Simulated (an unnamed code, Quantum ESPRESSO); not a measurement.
# honeycomb PAs, layer by layer, part 2 of 7

What does each added layer of honeycomb PAs bring in screening, and what does it do to the gap?

Quantum ESPRESSO 7.5; plane-wave DFT, PBEsol, GBRV ultrasoft pseudopotentials; geometry by the unnamed code with PAW datasets.

So far: Set-up; Relaxation with the unnamed code, 1 layer.

## 3. SCF with pw.x, 1 layer: no field

The zero-field run is the reference. tefield and dipfield are on already, so that all runs share k-points and boundary.

Level of this step: plane-wave DFT, PBEsol, GBRV ultrasoft pseudopotentials (Quantum ESPRESSO 7.5).

Input file n1.f0.in:

```
&control
  prefix = 'n1.f0'
  outdir = './out'
  pseudo_dir = './pseudo'
  calculation = 'scf'
  tprnfor = .true.
  tefield = .true.
  dipfield = .true.
/
&system
  ibrav = 0
  nat = 2
  ntyp = 2
  ecutwfc = 40
  ecutrho = 200
  occupations = 'smearing'
  smearing = 'fd'
  degauss = 0.004
  edir = 3
  emaxpos = 0.97
  eopreg = 0.04
  eamp = 0.0
  nbnd = 9
/
&electrons
  conv_thr = 1e-09
  mixing_beta = 0.4
  electron_maxstep = 120
  mixing_mode = 'plain'
/
ATOMIC_SPECIES
  As  74.9216  as_pbesol_v1.uspp.F.UPF
  P   30.9738  p_pbesol_v1.5.uspp.F.UPF
CELL_PARAMETERS angstrom
  3.45395558311487 0.00000000000000 -0.00000000000000
  -1.72697779155744 2.99121327852057 0.00000000000000
  -0.00000000000000 0.00000000000000 18.32000000000000
ATOMIC_POSITIONS crystal
  As  0.666666666667 0.333333333333 0.464008411086
  P   0.333333333333 0.666666666667 0.535991588914
K_POINTS automatic
  12 12 1 0 0 0
```

Launch:

```sh
> OMP_NUM_THREADS=1 mpirun -n 4 pw.x -nk 4 -in n1.f0.in > n1.f0.out
```

Output:

```text
Program PWSCF v.7.5 starts
[citation notice left out]

     Parallel version (MPI & OpenMP), running on       4 processor cores
     Number of MPI processes:                 4
     Threads/MPI process:                     1

     MPI processes distributed on     1 nodes
[...]
Current dimensions of program PWSCF are:
     Max number of different atomic species (ntypx) = 10
     Max number of k-points (npk) =  40000
     Max angular momentum in pseudopotentials (lmaxx) =  4
     Presently no symmetry can be used with electric field

     K-points division:     npool     =       4
     Subspace diagonalization in iterative solution of the eigenvalue problem:
     a serial algorithm will be used

     G-vector sticks info
     --------------------
     sticks:   dense  smooth     PW     G-vecs:    dense   smooth      PW
     Sum         583     475    151                61013    43537    8295

     Using Slab Decomposition

     bravais-lattice index     =            0
     lattice parameter (alat)  =       6.5270  a.u.
     unit-cell volume          =    1277.2803 (a.u.)^3
     number of atoms/cell      =            2
     number of atomic types    =            2
     number of electrons       =        10.00
     number of Kohn-Sham states=            9
     kinetic-energy cutoff     =      40.0000  Ry
     charge density cutoff     =     200.0000  Ry
     scf convergence threshold =      1.0E-09
     mixing beta               =       0.4000
     number of iterations used =            8  plain     mixing
     Exchange-correlation= SLA  PW   PSX  PSC
                           (   1   4  10   8   0   0   0)

     celldm(1)=   6.527030  celldm(2)=   0.000000  celldm(3)=   0.000000
     celldm(4)=   0.000000  celldm(5)=   0.000000  celldm(6)=   0.000000

     crystal axes: (cart. coord. in units of alat)
               a(1) = (   1.000000   0.000000  -0.000000 )
               a(2) = (  -0.500000   0.866025   0.000000 )
               a(3) = (  -0.000000   0.000000   5.304064 )

     reciprocal axes: (cart. coord. in units 2 pi/alat)
               b(1) = (  1.000000  0.577350  0.000000 )
               b(2) = ( -0.000000  1.154701 -0.000000 )
               b(3) = (  0.000000  0.000000  0.188535 )

     PseudoPot. # 1 for As read from file:
     ./pseudo/as_pbesol_v1.uspp.F.UPF
     Pseudo is Ultrasoft + core correction, Zval =  5.0
     Generated by new atomic code, or converted to UPF format
     Using radial grid of  875 points,  6 beta functions with:
                l(1) =   0
                l(2) =   0
                l(3) =   1
                l(4) =   1
                l(5) =   2
                l(6) =   2
     Q(r) pseudized with  8 coefficients,  rinner =    1.300   1.300   1.300
                                                       1.300   1.300

     PseudoPot. # 2 for P  read from file:
     ./pseudo/p_pbesol_v1.5.uspp.F.UPF
     Pseudo is Ultrasoft + core correction, Zval =  5.0
     Generated by new atomic code, or converted to UPF format
     Using radial grid of  903 points,  6 beta functions with:
                l(1) =   0
                l(2) =   0
                l(3) =   1
                l(4) =   1
                l(5) =   2
                l(6) =   2
     Q(r) pseudized with  8 coefficients,  rinner =    1.300   1.300   1.300
                                                       1.300   1.300

     atomic species   valence    mass     pseudopotential
     As                5.00    74.92160     As( 1.00)
     P                 5.00    30.97380     P ( 1.00)

     No symmetry found

   Cartesian axes

     site n.     atom                  positions (alat units)
         1        As     tau(   1) = (   0.5000000   0.2886751   2.4611301  )
         2        P      tau(   2) = (  -0.0000000   0.5773503   2.8429335  )

     number of k points=    74  Fermi-Dirac smearing, width (Ry)=  0.0040
                       cart. coord. in units 2pi/alat
        k(    1) = (   0.0000000   0.0000000   0.0000000), wk =   0.0138889
        k(    2) = (   0.0000000   0.0962250   0.0000000), wk =   0.0277778
        k(    3) = (   0.0000000   0.1924501   0.0000000), wk =   0.0277778
        k(    4) = (   0.0000000   0.2886751   0.0000000), wk =   0.0277778
        k(    5) = (   0.0000000   0.3849002   0.0000000), wk =   0.0277778
        k(    6) = (   0.0000000   0.4811252   0.0000000), wk =   0.0277778
        k(    7) = (   0.0000000  -0.5773503   0.0000000), wk =   0.0138889
        k(    8) = (   0.0833333   0.0481125   0.0000000), wk =   0.0277778
        k(    9) = (   0.0833333   0.1443376   0.0000000), wk =   0.0277778
        k(   10) = (   0.0833333   0.2405626   0.0000000), wk =   0.0277778
[...]
k(   74) = (  -0.5000000  -0.8660254   0.0000000), wk =   0.0138889

     Dense  grid:    61013 G-vectors     FFT dimensions: (  30,  30, 160)

     Smooth grid:    43537 G-vectors     FFT dimensions: (  27,  27, 144)

     Initial potential from superposition of free atoms

     starting charge       9.9996, renormalised to      10.0000

     negative rho (up, down):  9.937E-05 0.000E+00

     Adding external electric field

     Computed dipole along edir(3) :
        Dipole               -0.0001 Ry au,         -0.0002 Debye
        Dipole field         -0.0000 Ry au,

        Potential amp.        0.0001 Ry
        Total length         33.2350 bohr

     Starting wfcs are    8 randomized atomic wfcs +    1 random wfcs

     Self-consistent Calculation

     iteration #  1     ecut=    40.00 Ry     beta= 0.40
     Davidson diagonalization with overlap
     ethr =  1.00E-02,  avg # of iterations =  5.0

     Threshold (ethr) on eigenvalues was too large:
     Diagonalizing with lowered threshold

     Davidson diagonalization with overlap
     ethr =  3.66E-04,  avg # of iterations =  2.9

     negative rho (up, down):  1.510E-04 0.000E+00

     Adding external electric field

     Computed dipole along edir(3) :
        Dipole               -0.1708 Ry au,         -0.4340 Debye
        Dipole field         -0.0017 Ry au,

        Potential amp.        0.1117 Ry
        Total length         33.2350 bohr

     total energy              =     -55.43530836 Ry
     estimated scf accuracy    <       0.03643212 Ry

     iteration #  2     ecut=    40.00 Ry     beta= 0.40
[...]
negative rho (up, down):  1.859E-04 0.000E+00

[...]
Dipole               -0.0162 Ry au,         -0.0412 Debye
[...]
total energy              =     -55.43348426 Ry
     estimated scf accuracy    <       0.05406482 Ry

     iteration #  3     ecut=    40.00 Ry     beta= 0.40
[...]
negative rho (up, down):  2.065E-04 0.000E+00

[...]
Dipole               -0.0451 Ry au,         -0.1146 Debye
[...]
total energy              =     -55.43999723 Ry
     estimated scf accuracy    <       0.00715314 Ry

     iteration #  4     ecut=    40.00 Ry     beta= 0.40
[...]
negative rho (up, down):  2.140E-04 0.000E+00

[...]
Dipole               -0.0525 Ry au,         -0.1336 Debye
[...]
total energy              =     -55.44047676 Ry
     estimated scf accuracy    <       0.00015298 Ry

     iteration #  5     ecut=    40.00 Ry     beta= 0.40
[...]
negative rho (up, down):  2.190E-04 0.000E+00

[...]
Dipole               -0.0506 Ry au,         -0.1287 Debye
[...]
total energy              =     -55.44053775 Ry
     estimated scf accuracy    <       0.00002088 Ry

     iteration #  6     ecut=    40.00 Ry     beta= 0.40
[...]
negative rho (up, down):  2.226E-04 0.000E+00

[...]
Dipole               -0.0501 Ry au,         -0.1273 Debye
[...]
total energy              =     -55.44056395 Ry
     estimated scf accuracy    <       0.00000147 Ry

     iteration #  7     ecut=    40.00 Ry     beta= 0.40
[...]
negative rho (up, down):  2.248E-04 0.000E+00

[...]
Dipole               -0.0500 Ry au,         -0.1271 Debye
[...]
total energy              =     -55.44056523 Ry
     estimated scf accuracy    <       0.00000022 Ry

     iteration #  8     ecut=    40.00 Ry     beta= 0.40
[...]
negative rho (up, down):  2.262E-04 0.000E+00

[...]
Dipole               -0.0501 Ry au,         -0.1273 Debye
[...]
total energy              =     -55.44056538 Ry
     estimated scf accuracy    <       0.00000002 Ry

     iteration #  9     ecut=    40.00 Ry     beta= 0.40
[...]
negative rho (up, down):  2.271E-04 0.000E+00

[...]
Dipole               -0.0501 Ry au,         -0.1273 Debye
[...]
total energy              =     -55.44056540 Ry
     estimated scf accuracy    <          4.3E-09 Ry

     iteration # 10     ecut=    40.00 Ry     beta= 0.40
[...]
negative rho (up, down):  2.284E-04 0.000E+00

[...]
Dipole               -0.0501 Ry au,         -0.1273 Debye
[...]
End of self-consistent calculation

          k = 0.0000 0.0000 0.0000 (  5505 PWs)   bands (ev):

   -16.9191  -9.8738  -3.6282  -3.2394  -3.2394  -0.5571   0.5133   0.5133
     1.9355

          k = 0.0000 0.0962 0.0000 (  5523 PWs)   bands (ev):

   -16.8179  -9.8334  -4.1360  -3.5743  -3.4636  -0.1280   0.6074   0.7664
     2.0716

          k = 0.0000 0.1925 0.0000 (  5503 PWs)   bands (ev):

   -16.5171  -9.7664  -5.5827  -3.9555  -3.4472  -0.6614   1.2681   1.5324
     2.4466

          k = 0.0000 0.2887 0.0000 (  5471 PWs)   bands (ev):

   -16.0259  -9.9043  -6.6950  -4.4706  -3.3964  -1.2613   1.4995   1.6269
     2.8835

          k = 0.0000 0.3849 0.0000 (  5446 PWs)   bands (ev):

   -15.3697 -10.5808  -7.0098  -4.8860  -3.7019  -1.4569   0.8118   1.7345
     3.5705

          k = 0.0000 0.4811 0.0000 (  5414 PWs)   bands (ev):

   -14.6330 -11.5487  -6.7342  -5.1495  -4.2952  -1.3201   0.3116   1.7190
     3.4175

[...]
the Fermi energy is    -2.3597 ev

!    total energy              =     -55.44056540 Ry
     estimated scf accuracy    <          7.8E-10 Ry
     smearing contrib. (-TS)   =      -0.00000000 Ry
     internal energy E=F+TS    =     -55.44056540 Ry

     The total energy is F=E-TS. E is the sum of the following terms:
     one-electron contribution =    -130.14284253 Ry
     hartree contribution      =      66.70530958 Ry
     xc contribution           =     -37.02351123 Ry
     ewald contribution        =      45.02045412 Ry
     electric field correction =       0.00002467 Ry

     convergence has been achieved in  10 iterations

     negative rho (up, down):  2.284E-04 0.000E+00

     Forces acting on atoms (cartesian axes, Ry/au):

     atom    1 type  1   force =    -0.00000000   -0.00000001    0.00363140
     atom    2 type  2   force =     0.00000000    0.00000001   -0.00363140

     Total force =     0.005136     Total SCF correction =     0.000042

[...]
=------------------------------------------------------------------------------=
   JOB DONE.
=------------------------------------------------------------------------------=
[key lines of the parts left out:]
Dipole field         -0.0005 Ry au,
```

Numbers from this step:

* free energy: -754.3073 eV
* Fermi energy: -2.360 eV
* dipole along the normal: -0.02650 e·Å
* valence top, on the run's zero: -3.239 eV
* conduction bottom, on the run's zero: -1.457 eV
* gap by band count: 1.783 eV

The run needed 10 iterations to bring the estimated error under 1e-09 Ry; the largest force on any atom, held or free, is 0.09 eV/Å.

## 4. Potential by pp.x, 1 layer

The vacuum level is read from the electrostatic potential (plot_num = 11), averaged over planes.

Input file n1.f0.pot.in:

```
&inputpp
  prefix = 'n1.f0'
  outdir = './out'
  filplot = 'n1.f0.pot.dat'
  plot_num = 11
/
```

Launch:

```sh
> OMP_NUM_THREADS=1 mpirun -n 4 pp.x -in n1.f0.pot.in > n1.f0.pot.out
```

Output:

```text
[banner, memory and clock lines left out]
Program POST-PROC v.7.5 starts

          URL

     ./out/n1.f0.save/

     IMPORTANT: XC functional enforced from input :
     Exchange-correlation= PBESOL
                           (   1   4  10   8   0   0   0)
     Any further DFT definition will be discarded
     Please, verify this is what you really want

     negative rho (up, down):  2.284E-04 0.000E+00

     Adding external electric field

     Computed dipole along edir(3) :
        Dipole               -0.0501 Ry au,         -0.1273 Debye
        Dipole field         -0.0005 Ry au,

        Potential amp.        0.0327 Ry
        Total length         33.2350 bohr

     Calling punch_plot, plot_num =  11

     Adding external electric field

     Computed dipole along edir(3) :
        Dipole               -0.0501 Ry au,         -0.1273 Debye
        Dipole field         -0.0005 Ry au,

        Potential amp.        0.0327 Ry
        Total length         33.2350 bohr

     Writing data to file  n1.f0.pot.dat
     Message from routine chdens:
     namelist plot not found or invalid, exiting
```

Numbers from this step:

| Item | Value |
| --- | --- |
| slope of the potential above | 9.03e-5 eV/Å |
| upper vacuum line continued to the top atoms, over the valence top | 6.083 eV |
| slope of the potential below | -6.20e-5 eV/Å |
| lower vacuum line continued to the bottom atoms, over the valence top | 5.619 eV |
| vacuum level at the upper face over the valence top of the mesh | 6.084 eV |
| vacuum level at the lower face over the valence top of the mesh | 5.620 eV |

Electrostatic potential energy of an electron, with the sawtooth; zero at the highest filled level of the SCF mesh. Potential energy, planar mean against z:

```csv
z (Å),"potential energy, planar mean (eV)"
0,5.74
1,5.62
2,5.62
3,5.62
4,5.62
5,5.62
6,5.57
7,4.90
8,4.63
9,1.51
10,-9.65
11,4.60
12,6.00
13,6.08
14,6.08
15,6.08
16,6.08
17,6.08
18,5.94
```

## 5. SCF with pw.x, 1 layer: field 0.1 V/Å

eamp is the field in Hartree atomic units (1 a.u. = 51.42 V/Å). With dipfield on, it is the field in the vacuum beside an isolated sheet. The run starts from the density of the one before.

n1.f1.in, as its differences from the input of step 3:

```diff
@@ -1,3 +1,3 @@
 &control
-  prefix = 'n1.f0'
+  prefix = 'n1.f1'
   outdir = './out'
@@ -21,3 +21,3 @@
   eopreg = 0.04
-  eamp = 0.0
+  eamp = 0.00194469
   nbnd = 9
@@ -29,2 +29,3 @@
   mixing_mode = 'plain'
+  startingpot = 'file'
 /
```

Launch:

```sh
> cp -r out/n1.f0.save out/n1.f1.save
> OMP_NUM_THREADS=1 mpirun -n 4 pw.x -nk 4 -in n1.f1.in > n1.f1.out
```

Output:

```text
[banner, memory and clock lines left out]
Program PWSCF v.7.5 starts
[...]
number of electrons       =        10.00
     number of Kohn-Sham states=            9
     kinetic-energy cutoff     =      40.0000  Ry
     charge density cutoff     =     200.0000  Ry
[...]
number of k points=    74  Fermi-Dirac smearing, width (Ry)=  0.0040
[...]
Dense  grid:    61013 G-vectors     FFT dimensions: (  30,  30, 160)
[...]
The initial density is read from file :
[...]
negative rho (up, down):  2.284E-04 0.000E+00
[...]
Starting wfcs are    8 randomized atomic wfcs +    1 random wfcs
[...]
negative rho (up, down):  2.277E-04 0.000E+00
[...]
estimated scf accuracy    <       0.00330806 Ry
[...]
negative rho (up, down):  2.278E-04 0.000E+00
[...]
estimated scf accuracy    <       0.01358824 Ry
[...]
negative rho (up, down):  2.267E-04 0.000E+00
[...]
estimated scf accuracy    <       0.00001002 Ry
[...]
negative rho (up, down):  2.271E-04 0.000E+00
[...]
estimated scf accuracy    <       0.00000591 Ry
[...]
negative rho (up, down):  2.275E-04 0.000E+00
[...]
estimated scf accuracy    <       0.00000012 Ry
[...]
negative rho (up, down):  2.278E-04 0.000E+00
[...]
estimated scf accuracy    <       0.00000002 Ry
[...]
negative rho (up, down):  2.278E-04 0.000E+00
[...]
estimated scf accuracy    <          1.5E-09 Ry
[...]
negative rho (up, down):  2.278E-04 0.000E+00
[...]
Computed dipole along edir(3) :
        Dipole               -0.0083 Ry au,         -0.0211 Debye
        Dipole field         -0.0001 Ry au,
        E field amplitude [Ha a.u.]:  1.9447E-03
        Potential amp.        0.1347 Ry
        Total length         33.2350 bohr
[...]
the Fermi energy is    -2.3504 ev
!    total energy              =     -55.44045179 Ry
     estimated scf accuracy    <          2.7E-10 Ry
     smearing contrib. (-TS)   =      -0.00000000 Ry
     internal energy E=F+TS    =     -55.44045179 Ry
[...]
one-electron contribution =    -130.13924158 Ry
     hartree contribution      =      66.70162262 Ry
     xc contribution           =     -37.02331987 Ry
     ewald contribution        =      45.02045412 Ry
     electric field correction =       0.00003292 Ry
     convergence has been achieved in   8 iterations
     negative rho (up, down):  2.278E-04 0.000E+00
[...]
Total force =     0.005198     Total SCF correction =     0.000033
[...]
```

Numbers from this step:

```
free energy                          : -754.3058 eV
Fermi energy                         : -2.350 eV
dipole along the normal              : -0.004393 e·Å
valence top, on the run's zero       : -3.229 eV
conduction bottom, on the run's zero : -1.448 eV
gap by band count                    : 1.781 eV
```

## 6. Potential by pp.x, 1 layer

Input file n1.f1.pot.in:

```
&inputpp
  prefix = 'n1.f1'
  outdir = './out'
  filplot = 'n1.f1.pot.dat'
  plot_num = 11
/
```

Launch:

```sh
> OMP_NUM_THREADS=1 mpirun -n 4 pp.x -in n1.f1.pot.in > n1.f1.pot.out
```

Read from the output:

* slope of the potential above: 0.1001 eV/Å
* upper vacuum line continued to the top atoms, over the valence top: 5.962 eV
* slope of the potential below: 0.09992 eV/Å
* lower vacuum line continued to the bottom atoms, over the valence top: 5.753 eV

The slope in the vacuum is 0.100 eV/Å for an applied 0.10 V/Å, as it should be.

[end of part 2 of 7]

[Logs are printed without paths, hosts, clocks, repeated set-up lines and the standing remarks that a program may print on its own settings, such as how far it seeks lower states.]

[Hosts, paths, dates, database ids (printed as entryN), source tags and the programs' standing remarks are cut or masked in the printed files.]

[Maps of the electrostatic potential energy from the unnamed code leave out the sawtooth potential of an applied field or a dipole correction, so their vacuum need not be flat; planar profiles and work functions include it.]
